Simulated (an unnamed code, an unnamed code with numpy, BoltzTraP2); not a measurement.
# PbO (invented, zincblende type): deformation potentials from strained cells, part 2 of 2

Aim: how do the band edges of PbO (invented, zincblende type) move and split under small strains? The cell was relaxed beforehand at this level; its volume lies 48.4 % over that of the starting entry.

unnamed code; DFT PBE, scalar-relativistic, plane waves, PAW.

So far. Step 6 (Strained cell: along z, +0.5 %): At this level the gap is 0.53 eV on the k-mesh of the self-consistent run, which can miss the band edges. Step 7 (Strained cell: along z, -0.5 %): The run ends at a pressure of 0.32 GPa.

**8. Strained cell: shear along [111], +0.5 % (continued)**

From the run's Fermi level; bands 1 to 10 are filled. Levels at the listed points:

| k1 | k2 | k3 | band 8 (eV) | band 9 (eV) | band 10 (eV) | band 11 (eV) | band 12 (eV) | band 13 (eV) |
| --- | --- | --- | --- | --- | --- | --- | --- | --- |
| 0 | 0.5 | 0.5 | -3.598 | -3.546 | -0.4474 | 0.2637 | 5.449 | 5.532 |
| 0.5 | 0 | 0.5 | -3.598 | -3.546 | -0.4474 | 0.2637 | 5.449 | 5.532 |
| 0.5 | 0.5 | 0 | -3.598 | -3.546 | -0.4474 | 0.2637 | 5.449 | 5.532 |
| -0.25 | 0.5 | 0.25 | -3.91 | -3.846 | -0.2639 | 2.204 | 2.975 | 4.886 |
| 0.5 | -0.25 | 0.25 | -3.91 | -3.846 | -0.2639 | 2.204 | 2.975 | 4.886 |
| -0.25 | 0.25 | 0.5 | -3.91 | -3.846 | -0.2639 | 2.204 | 2.975 | 4.886 |

**9. Strained cell: shear along [111], -0.5 %**

The opposite sign, so that central differences cancel the even orders.

The cell differs from the one that the last finished run ended in (a 4.025 → 3.985 Å, b 4.025 → 3.985 Å, c 4.025 → 3.985 Å, α 59.3 → 60.7°, β 59.3 → 60.7°, γ 59.3 → 60.7°).

Input file input.yaml:

```yaml
crystal:
  lattice:
    - [-0.0283190463, 2.8177451081, 2.8177451081]
    - [2.8177451081, -0.0283190463, 2.8177451081]
    - [2.8177451081, 2.8177451081, -0.0283190463]
  atoms:
    - { symbol: Pb, position: [0.0, 0.0, 0.0] }
    - { symbol: O, position: [0.75, 0.75, 0.75] }
kpoints:
  mp_grid: { grid: [8, 8, 8] }
hamiltonian:
  xc: pbe
scf:
  occupations: { method: gaussian, width: 0.01 }
  n_extra_bands: 6
output:
  forces: true
  stress: true
  eigenvalues: true
  eigenstates:
    kpoints:
      - [0.0, 0.5, 0.5]
      - [0.5, 0.0, 0.5]
      - [0.5, 0.5, 0.0]
      - [-0.25, 0.5, 0.25]
      - [0.5, -0.25, 0.25]
      - [-0.25, 0.25, 0.5]
  write_potential: true
  volumetric_format: npy
relax:
  adjacent_minimum: "off"
  f_tol: 0.002
  max_steps: 30
```

Command:

```sh
> dft run input.yaml --threads 2 --pin off --max-ram 5120MiB --backend cpu --events-out ev --progress --plain --runs-dir out
```

Numbers of over 12 decimals in the logs are rounded to 6 here.

The program printed:

```text
[...]
Crystal: 2 atoms, lattice volume = 45.419 Å³
Basis set: ecut = 420 eV, 887 PW (Γ), exchange–correlation on 54×54×54 points (8 copies of the dense FFT grid, shifted against one another)
Bands: 16, of which v1, the nominal top of the filled ones, is band 10 counted from 1 (9 counted from 0)
Symmetry: 6 space group operations
[...]
k-point 64: bands = [... 6 lower, -0.3761, 4.7009, 4.7009, 5.0854, 9.7886, 12.5893, 12.5893, 15.9233, ... 2 higher]
--- Relaxed structure (3 steps of the walk, 3 accepted, 0 SCFs on fresh bases) ---
  F+E_penalty+E_count = -12473.16277704 eV   max|allowed force component| = 1.075e-4 eV/Å
  atoms:
    - { symbol: Pb, position: [0.000748252, 0.000748252, 0.000748252] }
    - { symbol: O, position: [0.749252, 0.749252, 0.749252] }
[key lines of the parts left out:]
SCF converged after 5 iterations
Free energy (F): -12473.162777 eV
Fermi energy:    7.555783 eV
P = ⅓ Tr σ = -0.0092 GPa (-0.092 kbar)
```

Run time: 7.7 s. Hardware: 2 threads of Arm Neoverse V2, shared host; peak memory 0.35 GiB.

From the run's Fermi level; bands 1 to 10 are filled. Levels at the listed points:

```
   k1     k2    k3  band 8 (eV)  band 9 (eV)  band 10 (eV)  band 11 (eV)  band 12 (eV)  band 13 (eV)
    0    0.5   0.5       -3.599       -3.546       -0.4481        0.2639         5.453         5.527
  0.5      0   0.5       -3.599       -3.546       -0.4481        0.2639         5.453         5.527
  0.5    0.5     0       -3.599       -3.546       -0.4481        0.2639         5.453         5.527
-0.25    0.5  0.25        -3.91       -3.846       -0.2641         2.204         2.975         4.886
  0.5  -0.25  0.25        -3.91       -3.846       -0.2641         2.204         2.975         4.886
-0.25   0.25   0.5        -3.91       -3.846       -0.2641         2.204         2.975         4.886
```

**10. Deformation potentials**

Levels of different cells share no zero. Differences between bands need none; single edges are taken against the potential at the nuclei and a deep semicore band.

This step: DFT PBE, scalar-relativistic, plane waves, PAW (unnamed code with numpy post-processing).

This step gave:

```
bulk modulus                            : 62.6 GPa
conduction volume potential             : -3.883 eV, from the deepest semicore band
valence volume potential                : -6.377 eV, from the deepest semicore band
C11                                     : 69.6 GPa
C12                                     : 59 GPa
C44                                     : -6.7 GPa
Ξu of the X valleys                     : 0.527 eV, Herring-Vogt Xi_u of that conduction valley
volume deformation potential of the gap : 2.494 eV, dE_gap/dlnV
pressure coefficient of the gap         : -39.9 meV/GPa
```

Central differences at +-0.005; hydro per unit volume strain; trig: xy = yz = xz; mean over a degenerate set; potential at the nuclei: smooth potential under a Gaussian of 0.2 Å, mean over atoms; neither reference gives absolute potentials. Deformation, by row:

```csv
strain,band,point,kx (Å⁻¹),ky (Å⁻¹),kz (Å⁻¹),"dE/d(strain), from the electrostatic potential at the nuclei (eV)",the same from the deepest semicore band (eV),lowest branch less the mean (eV),highest branch less the mean (eV)
hydro,conduction,X,-1.109,0,0,0.584,-3.883,-,-
hydro,valence,W,-1.109,-0.555,0,-1.91,-6.377,-,-
zz,conduction,X,-1.109,0,0,0.404,-4.06,-,-
zz,conduction,X,0,0,-1.109,0.931,-3.532,-,-
zz,valence,W,-1.109,-0.555,0,-1.474,-5.937,-,-
zz,valence,W,-1.109,0,-0.555,-2.794,-7.257,-,-
trig,conduction,X,-1.109,0,0,-0.038,-0.029,-,-
trig,valence,W,-1.109,-0.555,0,0.003,0.013,-,-
```

One per cent more volume, by uniform scaling, moves the gap of 0.52 eV by +25 meV.

**11. Outcome**

| Property | Result |
| --- | --- |
| bulk modulus | 62.6 GPa |
| conduction volume potential | -3.883 eV, from the deepest semicore band |
| valence volume potential | -6.377 eV, from the deepest semicore band |
| C11 | 69.6 GPa |
| C12 | 59 GPa |
| C44 | -6.7 GPa |
| Ξu of the X valleys | 0.527 eV, Herring-Vogt Xi_u of that conduction valley |
| volume deformation potential of the gap | 2.494 eV, dE_gap/dlnV |
| pressure coefficient of the gap | -39.9 meV/GPa |

What this shows: The gap changes by 2.49 eV per unit of uniform volume strain, and by -40 meV per GPa of hydrostatic pressure. Uniform shrinking of the cell narrows the gap. Differences between bands need no reference. Shifts of a single edge depend on the reference, and neither one used here is absolute. Spin–orbit coupling is left out, which can shift and split bands of the heavier elements. The structure was built on a prototype and is not known to exist; its stability against other structures was not tested. An elastic constant combination is negative: this structure is mechanically unstable.

[Launcher and loader lines and one remark on files are left out of these logs.]

[Logs are printed without paths, hosts, clocks, repeated set-up lines and the standing remarks that a program may print on its own settings, such as how far it seeks lower states.]

[Hosts, paths, dates, database ids (printed as entryN), source tags and the programs' standing remarks are cut or masked in the printed files.]
